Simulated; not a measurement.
## SnTeS monolayer, Janus: optical mode 2 E to A'' single part against strain, fitted and tested on a withheld row

System: SnTeS monolayer, Janus, 1 Sn, 1 S and 1 Te in the cell. From the study “SnTeS monolayer, Janus: modes against uniaxial strain along a, the zigzag direction, with the width clamped”.

Method: DFT PBE, scalar-relativistic, plane waves, PAW; PAW set soft_1. Settings shared by all rows: cutoff 420 eV. The width is clamped, so the contraction across the strain that a free sheet shows is left out. These are harmonic frequencies at zero temperature: anharmonic shifts, linewidths and thermal expansion are left out. Spin-orbit coupling is left out, which can matter for the heavy elements here. The starting cell was built on a prototype and not taken from a measurement. Only the zone centre was solved, so an instability at another wavevector cannot show here.

Optical modes are counted from below at rest and tracked from member to member by their patterns, and modes that stay within 0.3 cm⁻¹ of each other stand once; the cell is clamped and the atoms are relaxed; all runs use 12×12×1 k points and Methfessel-Paxton smearing of 0.2 eV.

Computed values, one withheld:

| strain (%) | optical mode 2 E to A'' single part (cm⁻¹) |
| --- | --- |
| -3 | 79.88 |
| -2 | 80.87 |
| -1 | 82.29 |
| 0 | 83.95 |
| 1 | ? |
| 2 | 87.51 |
| 3 | 89.08 |
| 4 | 90.04 |
| 5 | 90.13 |

Choose a law, fit it, and give the withheld optical mode 2 E to A'' single part (strain = 1 %).

**Law.** A mode that keeps its pattern shifts smoothly with strain, linearly at first; a cubic holds the slope and its change. In symbols, ω = c0 + c1 x + c2 x² + c3 x³, x in %, with optical mode 2 E to A'' single part in cm⁻¹.

**Fit.** Least squares on 8 rows gives c0 = 83.9919, c1 = 1.8307, c2 = 0.053787 and c3 = -0.034512.

| strain (%) | computed | fit | computed − fit |
| --- | --- | --- | --- |
| -3 | 79.88 | 79.916 | -0.036 |
| -2 | 80.87 | 80.822 | 0.048 |
| -1 | 82.29 | 82.249 | 0.041 |
| 0 | 83.95 | 83.992 | -0.042 |
| 2 | 87.51 | 87.592 | -0.082 |
| 3 | 89.08 | 89.036 | 0.044 |
| 4 | 90.04 | 89.967 | 0.073 |
| 5 | 90.13 | 90.176 | -0.046 |

At zero strain the mode shifts by 1.83 cm⁻¹, or 2.18 %, for each percent of strain.

**Prediction.** At strain = 1 % the law predicts 85.842 cm⁻¹. The computed value is 85.70 cm⁻¹, 0.142 below the prediction (0.2 % of it). The row lies between fitted rows, so this is an interpolation. The miss is 2.6 times the rms residual of the fit, 0.054.

Measured cost of this study's runs, whether or not they are used above (PBE, SnTeS, 3 atoms, cutoff 420 eV), all on 8 threads of Arm Neoverse N1, shared host:

| run | k-mesh | runs | wall time |
| --- | --- | --- | --- |
| cell relaxation | 6×6×1 | 1 | 14 s |
| cell relaxation | 12×12×1 | 2 | 24 to 27 s each |
| DFPT phonons | 12×12×1 | 9 | 89 s to 2.2 min each |
| relaxation of atoms | 12×12×1 | 8 | 47 to 60 s each |

[Hosts, paths, dates, database ids (printed as entryN), source tags and the programs' standing remarks are cut or masked in the printed files.]
